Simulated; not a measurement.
# P on Ti(0001): change of the work function

Wanted: Δφ(θ) for P/Ti(0001), starting from the fcc site.

Program: an electronic-structure code. Level of theory: plane-wave DFT, PBE, built-in PAW. Results are calculated unless marked as measured.

Most raw output is cut from this account.

## (1) Starting point

The cell holds 4 atoms: 4 Ti. Its edges and angles: a = 2.950 Å, b = 2.950 Å, c = 25.027 Å, α = 90.0°, β = 90.0°, γ = 60.0°. Vacuum lies along c.

## (2) The clean slab

The bare slab comes first, as the zero from which every change is counted. The two lowest layers are held at bulk places and the upper ones relax. The dipole correction removes the false field that a one-sided slab makes across the periodic vacuum, so each face gets a flat vacuum level of its own.

Contents of input.yaml:

```yaml
crystal:
  lattice:
    - [2.95, 0.0, 0.0]
    - [1.475, 2.5547749412, 0.0]
    - [0.0, 0.0, 25.0269]
  atoms:
    - { symbol: Ti, position: [0.6666666667, 0.6666666667, 0.3596130564] }
    - { symbol: Ti, position: [0.0, 0.0, 0.4532043521] }
    - { symbol: Ti, position: [0.6666666667, 0.6666666667, 0.5467956479] }
    - { symbol: Ti, position: [0.0, 0.0, 0.6403869436] }
kpoints:
  mp_grid: { grid: [12, 12, 1] }
hamiltonian:
  xc: pbe
scf:
  occupations: { method: fermi_dirac, width: 0.1 }
  convergence: { dr2_threshold: 1.0e-08 }
efield:
  axis: 3
  dipole_correction: true
  ramp_position: 0.97
  ramp_width: 0.06
relax:
  f_tol: 0.02
  max_steps: 60
  constraints: [{ sites: [0, 1] }]
output:
  write_potential: true
  write_density: true
  volumetric_format: npy
```

On the command line:

```console
$ dft run input.yaml --threads 4 --pin off --max-ram 16384MiB --backend cpu --events-out ev --progress --plain --runs-dir out
```

Wall time 10 s (4 threads of Arm Neoverse V1, shared host); peak memory 0.51 GiB; 37 s of CPU time.

The steps of the relaxation:

```csv
step,energy less that of the first step (eV),largest force component (eV/Å)
1,0.0000,0.6136
2,-0.0393,0.4318
3,-0.0561,0.0119
```

Forces are held to the 6 operations that the run works with; a distortion that breaks them can't arise in this run.

The atoms that moved most (Å):

```csv
atom,dx,dy,dz,length
Ti4,0.000,0.000,-0.106,0.106
Ti3,0.000,0.000,0.068,0.068
```

Numbers from this step:

```yaml
energy_at_zero_smearing: -9996.7499 eV
work_function_upper_face: 4.373 eV
work_function_lower_face: 4.423 eV
dipole_along_the_normal: 0.002104 e·Å
step_between_the_vacuum_levels: -0.05051 eV
```

Running mean over 2.342 Å of the planar mean; the ramp of the sawtooth is left out. Electron's electrostatic potential energy less the Fermi level against z:

```
z (Å)  electron's electrostatic potential energy less the Fermi level (eV)
  3.5                                                                 4.42
  4.0                                                                 4.42
  4.5                                                                 4.42
  5.0                                                                 4.40
  5.5                                                                 4.36
  6.0                                                                 4.24
  6.5                                                                 3.89
  7.0                                                                 2.89
  7.5                                                                0.393
  8.0                                                                -3.13
  8.5                                                                -5.88
  9.0                                                                -6.74
  9.5                                                                -6.71
 10.0                                                                -6.59
 10.5                                                                -6.56
 11.0                                                                -6.58
 11.5                                                                -6.56
 12.0                                                                -6.38
 12.5                                                                -6.24
 13.0                                                                -6.32
 13.5                                                                -6.57
 14.0                                                                -6.94
 14.5                                                                -7.53
 15.0                                                                -7.68
 15.5                                                                -7.32
 16.0                                                                -6.81
 16.5                                                                -5.57
 17.0                                                                -2.61
 17.5                                                                0.849
 18.0                                                                 3.07
 18.5                                                                 3.92
 19.0                                                                 4.22
 19.5                                                                 4.32
 20.0                                                                 4.36
 20.5                                                                 4.37
 21.0                                                                 4.37
 21.5                                                                 4.37
```

The relaxation took 3 steps and lowered the energy by 0.056 eV; the largest force on the free atoms ends at 0.012 eV/Å.

The work function of the upper face is 4.37 eV.

## (3) The covered slab, k-mesh 4×4×1, coverage 0.111 ML

System of this step: P/Ti(0001). The cell holds 37 atoms: 36 Ti and 1 P. Its edges and angles: a = 8.850 Å, b = 8.850 Å, c = 27.080 Å, α = 90.0°, β = 90.0°, γ = 60.0°. Vacuum lies along c.

The clean slab as it ended is repeated in the plane and the adsorbate is set on one face; the cell's size fixes the coverage, and the k-mesh shrinks with it to keep the sampling density about even. Adsorbate and upper layers relax, since the dipole depends on the height.

Contents of input.yaml:

```yaml
crystal:
  lattice:
    - [8.8500000001, 0.0, 0.0]
    - [4.425, 7.6643248235, 0.0]
    - [0.0, 0.0, 27.0804953599]
  atoms:
    - { symbol: Ti, position: [0.2222222222, 0.2222222222, 0.3323425174] }
    - { symbol: Ti, position: [0.0, 0.0, 0.4188365038] }
    - { symbol: Ti, position: [0.2222222222, 0.2222222222, 0.5078416635] }
    - { symbol: Ti, position: [0.0, 0.0, 0.587924204] }
    - { symbol: Ti, position: [0.2222222222, 0.5555555556, 0.3323425174] }
    - { symbol: Ti, position: [0.0, 0.3333333333, 0.4188365038] }
    - { symbol: Ti, position: [0.2222222222, 0.5555555556, 0.5078416635] }
    - { symbol: Ti, position: [0.0, 0.3333333333, 0.587924204] }
[... 25 atom lines left out ...]
    - { symbol: Ti, position: [0.6666666667, 0.6666666667, 0.4188365038] }
    - { symbol: Ti, position: [0.8888888889, 0.8888888889, 0.5078416635] }
    - { symbol: Ti, position: [0.6666666667, 0.6666666667, 0.587924204] }
    - { symbol: P, position: [0.1111111111, 0.1111111111, 0.6676574826] }
kpoints:
  mp_grid: { grid: [4, 4, 1] }
hamiltonian:
  xc: pbe
scf:
  occupations: { method: fermi_dirac, width: 0.1 }
  convergence: { dr2_threshold: 1.0e-08 }
efield:
  axis: 3
  dipole_correction: true
  ramp_position: 0.97
  ramp_width: 0.06
relax:
  f_tol: 0.02
  max_steps: 60
  constraints:
    - { sites: [0, 1, 4, 5, 8, 9, 12, 13, 16, 17, 20, 21, 24, 25, 28, 29, 32, 33] }
output:
  write_potential: true
  write_density: true
  volumetric_format: npy
```

Elapsed: 11 min, on 4 threads; peak memory 7.9 GiB; 30 min of CPU time.

Step by step:

```
step  energy less that of the first step (eV)  largest force component (eV/Å)
   1                                   0.0000                          2.9574
   2                                  -0.6177                          1.6767
   3                                  -0.8137                          0.1868
   4                                  -0.8360                          0.1102
   5                                  -0.8401                          0.0147
```

The run keeps the 6 symmetry operations that it works with, so distortions that break them were not tested.

The atoms that moved most (Å):

| atom | dx | dy | dz | length |
| --- | --- | --- | --- | --- |
| P37 | 0.000 | 0.000 | -0.486 | 0.486 |
| Ti31 | 0.000 | 0.015 | -0.051 | 0.053 |
| Ti35 | -0.013 | -0.008 | -0.051 | 0.053 |
| Ti23 | 0.013 | -0.008 | -0.051 | 0.053 |
| Ti4 | -0.043 | -0.025 | 0.008 | 0.051 |
| Ti8 | 0.000 | 0.050 | 0.008 | 0.051 |
| Ti16 | 0.043 | -0.025 | 0.008 | 0.051 |
| Ti24 | 0.000 | -0.004 | 0.046 | 0.047 |

Final coordinates:

```xyz
37
Lattice="8.8500 0.0000 0.0000 4.4250 7.6643 0.0000 0.0000 0.0000 27.0805" Properties=species:S:1:pos:R:3
Ti    2.9500    1.7032    9.0000
Ti    0.0000    0.0000   11.3423
Ti    2.9596    1.7087   13.7515
Ti   -0.0431   -0.0249   15.9296
Ti    4.4250    4.2580    9.0000
Ti    1.4750    2.5548   11.3423
Ti    4.4237    4.2587   13.7712
Ti    1.4750    2.6046   15.9296
Ti    5.9000    6.8127    9.0000
Ti    2.9500    5.1095   11.3423
Ti    5.9000    6.8017   13.7515
Ti    2.9315    5.1202   15.9044
Ti    5.9000    1.7032    9.0000
Ti    2.9500    0.0000   11.3423
Ti    5.9000    1.7017   13.7712
Ti    2.9931   -0.0249   15.9296
Ti    7.3750    4.2580    9.0000
Ti    4.4250    2.5548   11.3423
Ti    7.3763    4.2587   13.7712
Ti    4.4281    2.5565   15.9677
Ti    8.8500    6.8127    9.0000
Ti    5.9000    5.1095   11.3423
Ti    8.8631    6.8052   13.7018
Ti    5.9000    5.1060   15.9677
Ti    8.8500    1.7032    9.0000
Ti    5.9000    0.0000   11.3423
Ti    8.8404    1.7087   13.7515
Ti    5.9000   -0.0214   15.9044
Ti   10.3250    4.2580    9.0000
Ti    7.3750    2.5548   11.3423
Ti   10.3250    4.2731   13.7018
Ti    7.3719    2.5565   15.9677
Ti   11.8000    6.8127    9.0000
Ti    8.8500    5.1095   11.3423
Ti   11.7869    6.8052   13.7018
Ti    8.8685    5.1202   15.9044
P     1.4750    0.8516   17.5946
```

This step gave:

```
energy at zero smearing        : -90728.4243 eV
work function, upper face      : 4.625 eV
work function, lower face      : 4.414 eV
dipole along the normal        : -0.07892 e·Å
step between the vacuum levels : 0.2105 eV
```

Running mean over 2.342 Å of the planar mean; the ramp of the sawtooth is left out. Electron's electrostatic potential energy less the Fermi level against z:

```
z (Å)  electron's electrostatic potential energy less the Fermi level (eV)
  3.5                                                                 4.41
  4.0                                                                 4.41
  4.5                                                                 4.41
  5.0                                                                 4.39
  5.5                                                                 4.35
  6.0                                                                 4.23
  6.5                                                                 3.88
  7.0                                                                 2.88
  7.5                                                                0.385
  8.0                                                                -3.13
  8.5                                                                -5.87
  9.0                                                                -6.74
  9.5                                                                -6.71
 10.0                                                                -6.59
 10.5                                                                -6.56
 11.0                                                                -6.58
 11.5                                                                -6.57
 12.0                                                                -6.42
 12.5                                                                -6.31
 13.0                                                                -6.37
 13.5                                                                -6.57
 14.0                                                                -6.88
 14.5                                                                -7.39
 15.0                                                                -7.50
 15.5                                                                -7.21
 16.0                                                                -6.91
 16.5                                                                -6.11
 17.0                                                                -3.49
 17.5                                                               -0.119
 18.0                                                                 2.19
 18.5                                                                 3.31
 19.0                                                                 4.06
 19.5                                                                 4.46
 20.0                                                                 4.58
 20.5                                                                 4.61
 21.0                                                                 4.62
 21.5                                                                 4.62
 22.0                                                                 4.62
 22.5                                                                 4.62
 23.0                                                                 4.62
 23.5                                                                 4.62
```

The relaxation took 5 steps and lowered the energy by 0.84 eV; the largest force on the free atoms ends at 0.015 eV/Å.

The covered face has 4.62 eV, +0.25 eV against the clean one; the bare back face has moved by -0.01 eV, a measure of how thin the slab is.

(Continued in part 2 of 2.)

[Logs are printed without paths, hosts, clocks, repeated set-up lines and the standing remarks that a program may print on its own settings, such as how far it seeks lower states.]

[Hosts, paths, dates, database ids (printed as entryN), source tags and the programs' standing remarks are cut or masked in the printed files.]

[Maps of the electrostatic potential energy from the program leave out the sawtooth potential of an applied field or a dipole correction, so their vacuum need not be flat; planar profiles and work functions include it.]
